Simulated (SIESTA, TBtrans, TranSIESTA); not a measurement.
# Transport through Sb chain with CO on top of one atom, part 2 of 4

How does Sb chain with CO on top of one atom carry current as the voltage rises? The current runs along the third cell vector; the first and last atoms are layers of the leads.

SIESTA 5.4.2, TranSIESTA 5.4.2 and TBtrans 5.4.2; PBE, numerical atomic orbitals (SZP), PseudoDojo norm-conserving files converted to PSML; Green functions with half-infinite leads (the session's first sound run).

So far. Step 2 (The electrode): SIESTA lists orbital radii in bohr. The longest on the lead's atoms, 6.82 bohr, is 3.61 Å, so two such orbitals overlap up to 7.21 Å; the nearest atoms of layers two apart are 11.00 Å apart. The projectors of the pseudopotentials let the Hamiltonian reach a little farther than the overlap. Step 3 (Self-consistent junction, 0 V, case first run): The open region is not held to a fixed charge; it ends 0.019 electron under neutrality, which is small.

## 4. T(E) at 0 V, case first run

This step: PBE, numerical atomic orbitals (SZP), PseudoDojo norm-conserving files converted to PSML; open system by non-equilibrium Green functions (TBtrans 5.4.2).

T(E) comes from the Green function of the saved Hamiltonian with both leads attached, energy by energy.

Contents of TBT.fdf:

```
TS.Voltage 0 eV
%block TBT.k
  1 0 0 0.0
  0 1 0 0.0
  0 0 1 0.0
%endblock TBT.k
%block TBT.Contour.line
  from -2.0125 eV to 2.0125 eV
  delta 0.025 eV
  method mid-rule
%endblock TBT.Contour.line
TBT.T.Bulk true
TBT.DOS.Gf true
TBT.T.Eig 3
TBT.Elecs.Eta 0.0001 eV
TBT.DOS.A true
TBT.Current.Orb true
%include DEV.fdf
```

On the command line:

```console
$ OMP_NUM_THREADS=1 mpirun -n 2 tbtrans TBT.fdf > main.tbt0.out
```

Output:

```text
[set-up: chosen lines alone; mixer, timer, moment and ruler lines and repeats of a warning are left out throughout]
                           *  WELCOME TO TBtrans  *
reinit: Reading from file TBT.fdf
reinit: System Label: DEV
tbt: Number of transport k-points = 1
tbt: Electronic temperature (reference)             =  300.0000 K
tbt: No applied bias
tbt:           >> Electrodes <<
tbt: >> Left
tbt:   Chemical shift                               =    0.000000 eV
tbt:   Electronic temperature                       =  300.000000 K
tbt:   Electrode self-energy imaginary Eta          =  0.1000E-03 eV
tbt: >> Right
tbt:   Chemical shift                               =    0.000000 eV
tbt:   Electronic temperature                       =  300.000000 K
tbt:   Electrode self-energy imaginary Eta          =  0.1000E-03 eV
ts:              >> TBtrans contour <<
 Left principal cell is perfect!
 Right principal cell is perfect!
Region (7): [A]-device
  [ 4 -- 10 ]
  [ 1 -- 3 ]
  [ 4 -- 5 ]
  [ 11 -- 13 ]
  [ 9 -- 10 ]
Region (3): [TRI] device region
tbt: [memory] sum of electrode and sparse: 614.703 kB
tbt: Estimated file size of DEV.TBT.nc: 3.902 MB
[...]
Currents (ensure entire Fermi function window):
Left -> Right, V [V] / I [A]:  0.00000     V /  0.00000     A
Left -> Right, V [V] / P [W]:  0.00000     V /  0.00000     W
```

Wall time 1.6 s (2 MPI ranks of Arm Neoverse V1, shared host); peak memory 0.18 GiB.

Numbers from this step:

```
transmission at the Fermi level : 2.061
open channels of the lead       : 2.999
conductance                     : 2.060 G₀
thermopower                     : -0.1568 μV/K
```

One spin. Table of transmission by energy, zero at the Fermi level:

| energy (eV) | transmission |
| --- | --- |
| -2.000 | 0.959 |
| -1.900 | 0.960 |
| -1.800 | 0.961 |
| -1.700 | 0.963 |
| -1.600 | 1.05 |
| -1.500 | 1.33 |
| -1.400 | 1.45 |
| -1.300 | 1.52 |
| -1.200 | 1.58 |
| -1.100 | 1.63 |
| -1.000 | 1.68 |
| -0.900 | 1.73 |
| -0.800 | 1.78 |
| -0.700 | 1.83 |
| -0.600 | 1.88 |
| -0.500 | 1.93 |
| -0.400 | 1.97 |
| -0.300 | 2.01 |
| -0.200 | 2.03 |
| -0.100 | 2.05 |
| 0.000 | 2.06 |
| 0.050 | 2.06 |
| 0.100 | 2.06 |
| 0.200 | 2.05 |
| 0.300 | 2.03 |
| 0.400 | 2.00 |
| 0.500 | 1.96 |
| 0.600 | 1.92 |
| 0.700 | 1.86 |
| 0.800 | 1.80 |
| 0.900 | 1.74 |
| 1.000 | 1.67 |
| 1.100 | 1.60 |
| 1.200 | 1.54 |
| 1.300 | 1.47 |
| 1.400 | 1.40 |
| 1.500 | 1.34 |
| 1.600 | 1.27 |
| 1.700 | 1.19 |
| 1.800 | 1.08 |
| 1.900 | 0.897 |
| 2.000 | 0.0994 |

Mulliken DOS an atom, one spin over height of the atomic layer and energy from the Fermi level.

Ten even steps from '0' (0.03 states/eV) to '9' (1.33 states/eV), each cell a mean:
```
21112
31113
42124
42024
42024
43034
43034
33033
24042
24042
24042
14041
15051
25052
25052
45054
55055
74047
94049
72027
00000
00000
```
Columns: height of the atomic layer (Å) from 9.62 to 20.6; rows upwards: energy from the Fermi level (eV) from -2 to 2.

One spin. The open channels of the lead by energy, zero at the Fermi level:

energy (eV), open channels of the lead and a bar from the least value:
```
   -2.000       1.00 
   -1.900       1.00 
   -1.800       1.00 
   -1.700       1.00 
   -1.600       2.99 ##############################
   -1.500       3.00 ##############################
   -1.400       3.00 ##############################
   -1.300       3.00 ##############################
   -1.200       3.00 ##############################
   -1.100       3.00 ##############################
   -1.000       3.00 ##############################
   -0.900       3.00 ##############################
   -0.800       3.00 ##############################
   -0.700       3.00 ##############################
   -0.600       3.00 ##############################
   -0.500       3.00 ##############################
   -0.400       3.00 ##############################
   -0.300       3.00 ##############################
   -0.200       3.00 ##############################
   -0.100       3.00 ##############################
    0.000       3.00 ##############################
    0.100       3.00 ##############################
    0.200       3.00 ##############################
    0.300       3.00 ##############################
    0.400       3.00 ##############################
    0.500       3.00 ##############################
    0.600       3.00 ##############################
    0.700       3.00 ##############################
    0.800       3.00 ##############################
    0.900       3.00 ##############################
    1.000       3.00 ##############################
    1.100       3.00 ##############################
    1.200       3.00 ##############################
    1.300       3.00 ##############################
    1.400       3.00 ##############################
    1.500       3.00 ##############################
    1.600       3.00 ##############################
    1.700       3.00 ##############################
    1.800       3.00 ##############################
    1.900       3.00 ##############################
    2.000       1.00
```

One spin; device region. Table of density of states, device by energy, zero at the Fermi level; read off at these points:

| energy (eV) | density of states, device (states/eV) |
| --- | --- |
| -2.00 | 0.394 |
| -1.90 | 0.394 |
| -1.80 | 0.399 |
| -1.70 | 0.411 |
| -1.60 | 2.66 |
| -1.50 | 4.30 |
| -1.45 | 4.34 |
| -1.40 | 4.28 |
| -1.30 | 4.06 |
| -1.20 | 3.80 |
| -1.10 | 3.53 |
| -1.00 | 3.28 |
| -0.90 | 3.05 |
| -0.80 | 2.84 |
| -0.70 | 2.66 |
| -0.60 | 2.52 |
| -0.50 | 2.40 |
| -0.40 | 2.31 |
| -0.30 | 2.25 |
| -0.20 | 2.21 |
| -0.10 | 2.20 |
| 0.00 | 2.20 |
| 0.10 | 2.22 |
| 0.20 | 2.24 |
| 0.30 | 2.28 |
| 0.40 | 2.33 |
| 0.50 | 2.38 |
| 0.60 | 2.43 |
| 0.70 | 2.48 |
| 0.80 | 2.53 |
| 0.90 | 2.57 |
| 1.00 | 2.60 |
| 1.10 | 2.61 |
| 1.20 | 2.61 |
| 1.30 | 2.57 |
| 1.40 | 2.51 |
| 1.50 | 2.42 |
| 1.60 | 2.31 |
| 1.70 | 2.18 |
| 1.80 | 2.02 |
| 1.90 | 1.84 |
| 2.00 | 1.50 |

Eigenchannel transmission against energy, zero at the Fermi level:

| energy (eV) | channel 1 | channel 2 | channel 3 |
| --- | --- | --- | --- |
| -2.000 | 0.959 | 1.3e-9 | 4.3e-13 |
| -1.900 | 0.960 | 3.5e-10 | 2.0e-12 |
| -1.800 | 0.961 | 6.8e-10 | 1.5e-11 |
| -1.700 | 0.963 | 4.4e-9 | 2.9e-10 |
| -1.600 | 0.971 | 0.0599 | 0.0146 |
| -1.500 | 0.976 | 0.294 | 0.0575 |
| -1.400 | 0.977 | 0.396 | 0.0767 |
| -1.300 | 0.978 | 0.453 | 0.0935 |
| -1.200 | 0.978 | 0.491 | 0.112 |
| -1.100 | 0.978 | 0.520 | 0.133 |
| -1.000 | 0.979 | 0.544 | 0.157 |
| -0.900 | 0.979 | 0.566 | 0.184 |
| -0.800 | 0.979 | 0.587 | 0.214 |
| -0.700 | 0.979 | 0.606 | 0.246 |
| -0.600 | 0.979 | 0.623 | 0.278 |
| -0.500 | 0.979 | 0.638 | 0.311 |
| -0.400 | 0.978 | 0.649 | 0.342 |
| -0.300 | 0.978 | 0.657 | 0.370 |
| -0.200 | 0.977 | 0.661 | 0.394 |
| -0.100 | 0.977 | 0.661 | 0.415 |
| 0.000 | 0.975 | 0.655 | 0.431 |
| 0.100 | 0.974 | 0.644 | 0.443 |
| 0.200 | 0.972 | 0.627 | 0.451 |
| 0.300 | 0.970 | 0.604 | 0.457 |
| 0.400 | 0.968 | 0.574 | 0.459 |
| 0.500 | 0.965 | 0.538 | 0.460 |
| 0.600 | 0.961 | 0.496 | 0.460 |
| 0.700 | 0.957 | 0.459 | 0.448 |
| 0.800 | 0.952 | 0.457 | 0.396 |
| 0.900 | 0.946 | 0.454 | 0.340 |
| 1.000 | 0.939 | 0.452 | 0.283 |
| 1.100 | 0.930 | 0.449 | 0.226 |
| 1.200 | 0.919 | 0.446 | 0.172 |
| 1.300 | 0.905 | 0.442 | 0.123 |
| 1.400 | 0.888 | 0.436 | 0.0803 |
| 1.500 | 0.865 | 0.427 | 0.0466 |
| 1.600 | 0.835 | 0.414 | 0.0224 |
| 1.700 | 0.793 | 0.392 | 0.00763 |
| 1.800 | 0.731 | 0.352 | 0.00108 |
| 1.900 | 0.624 | 0.273 | 4.4e-5 |
| 2.000 | 0.0994 | 1.0e-5 | 4.0e-9 |

The conductance is 2.06 G0. The largest eigenchannels at the Fermi level pass 0.98, 0.66 and 0.43. By hand: With G0 = 2e²/h = 77.48 µS, G = 2.06 × 77.48 µS = 160 µS, a resistance of 6.26 kΩ. The shot noise follows from the channels: F = ΣT(1 − T)/ΣT = 0.495 / 2.06 = 0.24.

## 5. Self-consistent junction under bias, bias 0.1 V

This step: PBE, numerical atomic orbitals (SZP), PseudoDojo norm-conserving files converted to PSML; open system by non-equilibrium Green functions (TranSIESTA 5.4.2).

The lower lead's level is set to +0.05 eV and the upper one's to -0.05 eV. The run starts from the density of the voltage before, since a large jump in bias often fails to converge.

Contents of DEV.fdf:

```
SystemLabel DEV
NumberOfAtoms 13
NumberOfSpecies 3
%block ChemicalSpeciesLabel
  1 51 Sb
  2 6 C
  3 8 O
%endblock ChemicalSpeciesLabel
LatticeConstant 1.0 Ang
%block LatticeVectors
  9.000000 0.000000 0.000000
  0.000000 9.000000 0.000000
  0.000000 0.000000 30.250000
%endblock LatticeVectors
AtomicCoordinatesFormat Ang
%block AtomicCoordinatesAndAtomicSpecies
  4.500000 4.500000 1.375000 1
  4.500000 4.500000 4.125000 1
  4.500000 4.500000 6.875000 1
  4.500000 4.500000 9.625000 1
  4.500000 4.500000 12.375000 1
  4.500000 4.500000 15.125000 1
  6.370000 4.500000 15.125000 2
  7.530000 4.500000 15.125000 3
  4.500000 4.500000 17.875000 1
  4.500000 4.500000 20.625000 1
  4.500000 4.500000 23.375000 1
  4.500000 4.500000 26.125000 1
  4.500000 4.500000 28.875000 1
%endblock AtomicCoordinatesAndAtomicSpecies
XC.Functional GGA
XC.Authors PBE
PAO.BasisSize SZP
PAO.EnergyShift 0.01 Ry
PAO.SplitNorm 0.15
Mesh.Cutoff 300 Ry
ElectronicTemperature 300 K
Spin non-polarized
MaxSCFIterations 120
SCF.MustConverge true
SCF.DM.Tolerance 0.002
SCF.H.Tolerance 0.03 eV
TS.SCF.DM.Tolerance 0.0001
TS.SCF.H.Tolerance 3.675e-04 Ry
SCF.Mixer.Method Pulay
SCF.Mixer.Weight 0.1
SCF.Mixer.History 4
WriteMullikenPop 1
%block kgrid.MonkhorstPack
  1 0 0 0.0
  0 1 0 0.0
  0 0 5 0.0
%endblock kgrid.MonkhorstPack
%block TS.Elecs
  Left
  Right
%endblock TS.Elecs
%block TS.Elec.Left
  HS ELEC.TSHS
  DM-init bulk
  chemical-potential Left
  semi-inf-direction -A3
  electrode-position 1
  bulk true
  Eta 0.0001 eV
  Out-of-core true
  tbt.Out-of-core false
%endblock TS.Elec.Left
%block TS.Elec.Right
  HS ELEC.TSHS
  DM-init bulk
  chemical-potential Right
  semi-inf-direction +A3
  electrode-position end -1
  bulk true
  Eta 0.0001 eV
  Out-of-core true
  tbt.Out-of-core false
%endblock TS.Elec.Right
%block TS.ChemPots
  Left
  Right
%endblock TS.ChemPots
%block TS.ChemPot.Left
  mu V/2
  contour.eq
    begin
      C-Left
      T-Left
    end
%endblock TS.ChemPot.Left
%block TS.Contour.C-Left
  part circle
  from -50.0 eV + V/2 to -10 kT + V/2
  points 25
  method g-legendre
%endblock TS.Contour.C-Left
%block TS.Contour.T-Left
  part tail
  from prev to inf
  points 10
  method g-fermi
%endblock TS.Contour.T-Left
%block TS.ChemPot.Right
  mu -V/2
  contour.eq
    begin
      C-Right
      T-Right
    end
%endblock TS.ChemPot.Right
%block TS.Contour.C-Right
  part circle
  from -50.0 eV - V/2 to -10 kT - V/2
  points 25
  method g-legendre
%endblock TS.Contour.C-Right
%block TS.Contour.T-Right
  part tail
  from prev to inf
  points 10
  method g-fermi
%endblock TS.Contour.T-Right
TS.Elecs.Neglect.Principal true
TS.Contours.Eq.Pole 2.5 eV
%block TS.Contours.nEq
  neq
%endblock TS.Contours.nEq
%block TS.Contour.nEq.neq
  part line
  from -|V|/2 - 5 kT to |V|/2 + 5 kT
  delta 0.02 eV
  method mid-rule
%endblock TS.Contour.nEq.neq
SaveElectrostaticPotential true
DM.UseSaveDM true
SolutionMethod transiesta
TS.Voltage 0.1 eV
TS.SCF.dQ.Converge false
TS.Contours.nEq.Eta 0.005 eV
```

On the command line:

```console
$ OMP_NUM_THREADS=1 mpirun -n 2 siesta DEV.fdf > main.scf0.1.out
```

Output:

```text
[set-up: chosen lines alone; mixer, timer, moment and ruler lines and repeats of a warning are left out throughout]
                           *  WELCOME TO SIESTA  *
reinit: Reading from file DEV.fdf
reinit: System Label: DEV
Semicore shell(s) with 10 electrons included in the valence for Sb
# WARNING: This information might be incomplete!
siesta: System type = chain
initatomlists: Number of atoms, orbitals, and projectors:     13   172   219
redata: Spin configuration                          = none
redata: Mesh Cutoff                                 =   300.0000 Ry
redata: Max. number of SCF Iter                     =      120
Total number of electrons:   175.000000
siesta: k-grid: Number of k-points = 3
ts: Voltage                                         =    0.1000 Volts
ts: Electronic temperature                          =  300.000000 K
ts: Solution method                                 =    BTD
ts:           >> Electrodes <<
ts: >> Left
ts:   Semi-infinite direction for electrode         = negative wrt. E3
ts:   Chemical shift                                =    0.050000 eV
ts:   Electronic temperature                        =  300.000000 K
ts:   Bulk H, S in electrode region                 =    T
ts: >> Right
ts:   Semi-infinite direction for electrode         = positive wrt. E3
ts:   Chemical shift                                =   -0.050000 eV
ts:   Electronic temperature                        =  300.000000 K
ts:   Bulk H, S in electrode region                 =    T
ts:            >> Residual contour <<
ts:    Number of poles                              =   16
ts:    Number of poles                              =   16
ts:          >> Equilibrium contour <<
ts:         >> non-Equilibrium contour <<
 Left principal cell is perfect!
 Right principal cell is perfect!
Attempting to read DM, EDM from TSDE file... Succeeded...
                     *  WELCOME TO TRANSIESTA  *
InitMesh: MESH = 96 x 96 x 320 = 2949120
InitMesh: Mesh cutoff (required, used) =   300.000   309.280 Ry
[...]
transiesta: Charge distribution, target =    175.00000
Total charge                  [Q]  :    174.98065
Device                        [D]  :     84.12120
Left                          [E1] :    44.12637
Left                 / device [C1] :     0.86654
Right                         [E2] :    44.12637
Right                / device [C2] :     0.86654
Other                         [O]  :      0.87363
Excess charge                [dQ]  : -1.93477E-02
ts-q:         D        E1        C1        E2        C2         dQ
ts-q:    84.135    44.126     0.875    44.126     0.859 -0.482E-02
[...]
iscf     Eharris(eV)        E_KS(eV)     FreeEng(eV)     dDmax    Ef(eV) dHmax(eV)
ts-scf:    1   -33320.934739   -33320.879835   -33320.879835  0.016473 -4.535159  0.321770
ts-q:    84.101    44.126     0.868    44.126     0.862 -0.415E-01
ts-scf:    2   -33320.512105   -33320.703667   -33320.703667  0.015235 -4.535159  0.257181
ts-q:    84.130    44.126     0.871    44.126     0.862 -0.995E-02
ts-scf:    3   -33321.015154   -33320.859409   -33320.859409  0.005561 -4.535159  0.077662
ts-q:    84.122    44.126     0.871    44.126     0.862 -0.193E-01
ts-scf:    4   -33320.767413   -33320.814033   -33320.814033  0.001312 -4.535159  0.028897
ts-q:    84.122    44.126     0.870    44.126     0.863 -0.188E-01
ts-scf:    5   -33320.819835   -33320.816904   -33320.816904  0.000633 -4.535159  0.019562
ts-q:    84.122    44.126     0.869    44.126     0.864 -0.188E-01
ts-scf:    6   -33320.817539   -33320.817222   -33320.817222  0.000830 -4.535159  0.002679
ts-q:    84.122    44.126     0.869    44.126     0.864 -0.189E-01
ts-scf:    7   -33320.816891   -33320.817055   -33320.817055  0.000058 -4.535159  0.001716
SCF Convergence by DM+H criterion
max |DM_out - DM_in|         :     0.0000577763
max |H_out - H_in|      (eV) :     0.0017164909
     Q(TS) - Q(dev)          :    -0.0188777215
SCF cycle converged after 7 iterations
[...]
siesta: E_KS(eV) =           -27803.4314
[...]
Max    7.537042    constrained
[...]
Max    7.537042    constrained
[...]
transiesta: Charge distribution, target =    175.00000
Total charge                  [Q]  :    174.98112
Device                        [D]  :     84.12188
Left                          [E1] :    44.12637
Left                 / device [C1] :     0.86888
Right                         [E2] :    44.12637
Right                / device [C2] :     0.86399
Other                         [O]  :      0.87363
Excess charge                [dQ]  : -1.88777E-02
[...]
siesta: Final energy (eV):
siesta:  Band Struct. =   -4316.697684
siesta:       Kinetic =   16327.745752
siesta:       Hartree =   18518.077439
siesta:         Edftu =       0.000000
siesta:       Eso     =       0.000000
siesta:    Ext. field =       0.000000
siesta:         Exch. =   -6567.360697
siesta:         Corr. =    -394.576892
siesta:     Bulk bias =       0.000000
siesta:   Exch.-corr. =   -6961.937590
siesta:  Ion-electron =  -53359.715242
siesta:       Ion-ion =   -2327.601730
siesta:       Ekinion =       0.000000
siesta: D3 dispersion =       0.000000
siesta:         Total =  -27803.431371
ts:         E-dN  =      -0.022560
ts:     Band Stru =   -2063.741462
ts:       Kinetic =    7644.820897
ts:      Ion-elec =  -50194.176071
ts:         Total =  -33320.817055
siesta:         Fermi =      -4.535159
siesta: Atomic forces (eV/Ang):
siesta:      1   -0.000026   -0.000000   -0.032274
siesta:      2   -0.001177   -0.000000    0.018233
siesta:      3    0.009476    0.000000   -0.037503
siesta:      4    0.005802   -0.000000    0.412018
siesta:      5    0.058071    0.000000   -1.867988
siesta:      6   -6.157685    0.000000   -0.008462
siesta:      7   -1.535260   -0.000000    0.012776
siesta:      8    7.537042    0.000000   -0.007548
siesta:      9    0.084045    0.000000    1.878780
siesta:     10   -0.022943    0.000000   -0.552495
siesta:     11    0.022570   -0.000000    0.229681
siesta:     12   -0.001475   -0.000000   -0.017341
siesta:     13   -0.000021    0.000000   -0.041161
siesta: ----------------------------------------
siesta:    Tot   -0.001580   -0.000000   -0.013285
[...]
WARNING: BASIS_ENTHALPY and BASIS_HARRIS_ENTHALPY files are deprecated. They will be removed in future releases.
[...]
Mulliken Atomic Populations:
Atom #   charge [q] valence [e]  Species
     1     0.000000   15.000000  Sb
     2     0.000001   14.999999  Sb
     3     0.002375   14.997625  Sb
     4     0.000847   14.999153  Sb
     5     0.018281   14.981719  Sb
     6     0.357122   14.642878  Sb
     7    -0.120194    4.120194  C
     8    -0.265951    6.265951  O
     9     0.022770   14.977230  Sb
    10    -0.001190   15.001190  Sb
    11     0.004788   14.995212  Sb
    12     0.000030   14.999970  Sb
    13     0.000000   15.000000  Sb
--------------------
 Total     0.018878
[...]
dhscf: Vacuum level (max, mean) =    0.106207    0.004590 eV
[...]
Job completed
Job completed
```

Elapsed: 17 s, on 2 MPI ranks; peak memory 0.76 GiB.

This step gave:

```yaml
excess_charge_of_the_open_region: -0.0189 e
```

Electrostatic, mean over the points within 1.5 Å of the atoms' projections. Table of potential energy less that at 0 V, bias 0.1 V by z:

z (Å), potential energy less that at 0 V, bias 0.1 V (eV) and a bar from the least value:
```
        0     0.0500 ##############################
        1     0.0483 #############################
        2     0.0466 #############################
        3     0.0451 #############################
        4     0.0437 ############################
        5     0.0427 ############################
        6     0.0425 ############################
        7     0.0436 ############################
        8     0.0411 ###########################
        9     0.0292 ########################
       10     0.0182 ####################
       11     0.0172 ####################
       12     0.0231 ######################
       13     0.0204 #####################
       14     0.0062 #################
       15     0.0006 ###############
       16    -0.0026 ##############
       17    -0.0166 ##########
       18    -0.0237 ########
       19    -0.0176 ##########
       20    -0.0164 ##########
       21    -0.0247 ########
       22    -0.0387 ###
       23    -0.0437 ##
       24    -0.0429 ##
       25    -0.0427 ##
       26    -0.0436 ##
       27    -0.0450 #
       28    -0.0466 #
       29    -0.0482 #
       30    -0.0499
```

The open region is not held to a fixed charge; it ends 0.019 electron under neutrality, which is small. Over a third of the bias falls in the electrode layers or within 2 Å of them; a longer scattering region was not tried.

(Continued in part 3 of 4.)

[Logs are printed without paths, hosts, clocks, repeated set-up lines and the standing remarks that a program may print on its own settings, such as how far it seeks lower states.]

[Hosts, paths, dates, database ids (printed as entryN), source tags and the programs' standing remarks are cut or masked in the printed files.]

[The hand estimate by Mott's formula is printed only where it lies within 25 % of the full integral.]
